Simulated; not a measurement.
**What other settings do to the phonons of SbP (model cell, started as NiAs type)**

Wanted: the effect of changed and faulty phonon settings on SbP (model cell, started as NiAs type).

Main program and level: unnamed code; DFT r2SCAN, scalar-relativistic, plane waves, PAW.

Most raw output is cut from this account.

The structure was built from a prototype and need not be the compound's stable phase.

## (1) The starting structure

It takes space group P6_3/mmc (No. 194, hexagonal). Conventional cell: a = 3.810 Å, b = 3.810 Å, c = 7.138 Å, α = 90.00°, β = 90.00°, γ = 120.00°. Nearest to Sb lie 6 P at 2.83 Å. P has 6 Sb at 2.83 Å nearest. Farther neighbours are not listed.

## (2) Modes at Γ

The cell comes from relaxations at this level that are not shown. The zone centre comes first: it holds the modes that light can see, as far as symmetry allows. No field response is asked, since the mesh shows no gap.

input.yaml

```yaml
crystal:
  lattice:
    - [3.8101862182, 2.9157e-06, 0.0]
    - [-1.9050956341, 3.2997166003, 0.0]
    - [0.0, 0.0, 7.137504629]
  atoms:
    - { symbol: Sb, position: [0.0, 0.0, 0.0] }
    - { symbol: Sb, position: [0.0, 0.0, 0.5] }
    - { symbol: P, position: [0.3333333333, 0.6666666667, 0.25] }
    - { symbol: P, position: [0.6666666667, 0.3333333333, 0.75] }
kpoints:
  mp_grid: { grid: [12, 12, 6] }
hamiltonian:
  xc: r2scan
scf:
  occupations: { method: methfessel_paxton, width: 0.2 }
output:
  eigenvalues: true
phonons:
  method: dfpt
```

Run with:

```sh
> dft run input.yaml --threads 4 --pin off --max-ram 7168MiB --backend cpu --events-out ev --progress --plain --runs-dir out
```

Run time: 6.3 min. Hardware: 4 threads of Arm Neoverse V1, shared host; peak memory 3.4 GiB.

Numbers from this step:

- volume per atom: 22.43 Å³
- gap on the k-mesh: 0 eV
- sum-rule residual before enforcement: 1.89e-4 eV/Å²
- point group: 6/mmm
- highest optical mode at the zone centre (no LO-TO term): 217.4 cm⁻¹
- lowest optical zone-centre mode: -215.0 cm⁻¹

Patterns of degenerate modes are one choice out of their space. The modes at Γ (shares of kinetic energy by element, %) (negative means imaginary):

```csv
mode,frequency (cm⁻¹),symmetry,Sb %,P %
1,-215.0,A2u,20,80
2,0.0,acoustic,80,20
3,0.0,acoustic,80,20
4,0.0,acoustic,80,20
5,41.7,E2u,100,0
6,41.7,E2u,100,0
7,144.4,E1u,20,80
8,144.4,E1u,20,80
9,185.2,B2u,100,0
10,191.8,E2g,0,100
11,191.8,E2g,0,100
12,217.4,B1g,0,100
```

Displacements in mode 1 (-215.0 cm⁻¹), the largest set to 1:
```
Sb1  0.00  0.00 -0.25
Sb2  0.00  0.00 -0.25
P3   0.00  0.00  1.00
P4   0.00  0.00  1.00
```

Displacements in mode 12 (217.4 cm⁻¹), the largest set to 1:
```
Sb1  0.00  0.00  0.00
Sb2  0.00  0.00  0.00
P3   0.00  0.00  1.00
P4   0.00  0.00 -1.00
```

Before it was imposed, the acoustic sum rule was missed by 1.9e-4 eV/Å². Small misses are needed for a sound result but don't prove that mesh and cutoff are converged. The lowest optical mode is imaginary, 215.0i cm⁻¹, so the energy falls along it.

## (3) The dispersion

The mesh has a single point along some directions, so zone-edge points there are not solved. Linear response on a 2×2×1 q mesh gives force constants as far as a supercell of that size would.

Edit input.yaml of step 2 so:

```diff
@@ -20 +20,9 @@
   method: dfpt
+  qmesh: [2, 2, 1]
+  temperatures: { t_max: 1000, t_step: 50 }
+  qpath:
+    path:
+      - [[0.0, 0.0, 0.0], [0.5, 0.0, 0.0], [0.33333333, 0.33333333, 0.0], [0.0, 0.0, 0.0], [0.0, 0.0, 0.5], [0.5, 0.0, 0.5], [0.33333333, 0.33333333, 0.5], [0.0, 0.0, 0.5]]
+      - [[0.5, 0.0, 0.5], [0.5, 0.0, 0.0]]
+      - [[0.33333333, 0.33333333, 0.5], [0.33333333, 0.33333333, 0.0]]
+    npoints: 10
```

Run time: 19 min. Hardware: 4 threads; peak memory 4.1 GiB; 74 min of CPU time.

This step gave:

```yaml
lowest_mode_on_the_q_mesh_acoustic_modes_at_gamma_apart: -215.0 cm⁻¹
highest_frequency_at_a_solved_wavevector_no_lo_to_term_at_gamma: 225.7 cm⁻¹
```

Frequencies (cm⁻¹) solved at each irreducible wavevector; negative means imaginary. Frequencies by wavevector, by row:

```csv
q in reciprocal lattice units,star,mode 1,mode 2,mode 3,mode 4,mode 10,mode 11,mode 12
0 0 0,1,-215,0,0,0,191.8,191.8,217.4
0 -0.5 0,3,-169.4,31.3,49.7,83,209.8,215.6,225.7
```

Symmetry leaves 2 wavevectors to solve. The lowest mode among them, the acoustic zeros apart, lies at Γ and is imaginary, 215.0i cm⁻¹, so the energy falls along it.

## (4) Test: SCF threshold 0.001 eV

The change under test: SCF threshold 0.001 eV. Left out, the threshold of a response run is 1e-10 eV or tighter, since second derivatives need a tighter ground state than energies do; the typed value is looser. Against the base run the input also has a cap on SCF iterations.

Edit input.yaml of step 3 so:

```diff
@@ -16,2 +16,4 @@
   occupations: { method: methfessel_paxton, width: 0.2 }
+  max_iter: 70
+  convergence: { dr2_threshold: 0.001 }
 output:
```

The job ended after 4.8 min (4 threads; peak memory 3.4 GiB).

Residual by cycle:

cycle, log10 residual and a bar from the least value:
```
        1       -1.8 ##############################
        2       -2.5 ########################
        3       -3.2 ##################
        4       -4.7 ######
        5       -5.4
```

The run was cut off at its time limit.

After 5 cycles the residual stands at 3.9e-6.

The fault put into the input: an SCF threshold too loose for phonons.

## (5) Test: cold smearing 0.2 eV

The change under test: cold smearing 0.2 eV. Smearing changes how the states near the Fermi level or the gap screen a displacement.

Edit input.yaml of step 4 so:

```diff
@@ -15,5 +15,3 @@
 scf:
-  occupations: { method: methfessel_paxton, width: 0.2 }
-  max_iter: 70
-  convergence: { dr2_threshold: 0.001 }
+  occupations: { method: cold, width: 0.2 }
 output:
```

It took 4.8 min on 4 threads; peak memory 3.4 GiB.

The run was cut off at the time limit after its SCF cycle had converged; no result of it is taken.

## (6) Test: Gaussian smearing 0.01 eV

The change under test: Gaussian smearing 0.01 eV. Smearing changes how the states near the Fermi level or the gap screen a displacement.

Edit input.yaml of step 5 so:

```diff
@@ -15,3 +15,3 @@
 scf:
-  occupations: { method: cold, width: 0.2 }
+  occupations: { method: gaussian, width: 0.01 }
 output:
```

Wall time 3 min (4 threads); peak memory 3.4 GiB.

The run was cut off at the time limit after its SCF cycle had converged; no result of it is taken.

## (7) What came out

| Item | Value |
| --- | --- |
| highest optical mode at the zone centre (no LO-TO term), base | 217 cm⁻¹ |
| lowest optical zone-centre mode, base | -215 cm⁻¹ |

In words: With SCF threshold 0.001 eV the run was stopped at its time limit after 285 s, which says nothing on the setting. With cold smearing 0.2 eV the run was stopped at its time limit after 285 s, which says nothing on the setting. With Gaussian smearing 0.01 eV the run was stopped at its time limit after 179 s, which says nothing on the setting. The base run itself has imaginary modes: it ran to its end, but the structure is not a minimum. The q mesh is too sparse to interpolate, so only the solved wavevectors are given. With no gap, or one that is small against the smearing, the frequencies hang on the k mesh and the smearing, most of all near Kohn anomalies. Spin-orbit coupling is left out, which can matter for the heavy elements here. The starting cell was built on a prototype and not taken from a measurement, so the phase need not exist. These are harmonic frequencies at zero temperature: anharmonic shifts, linewidths and thermal expansion are left out.

[Logs are printed without paths, hosts, clocks, repeated set-up lines and the standing remarks that a program may print on its own settings, such as how far it seeks lower states.]

[Hosts, paths, dates, database ids (printed as entryN), source tags and the programs' standing remarks are cut or masked in the printed files.]
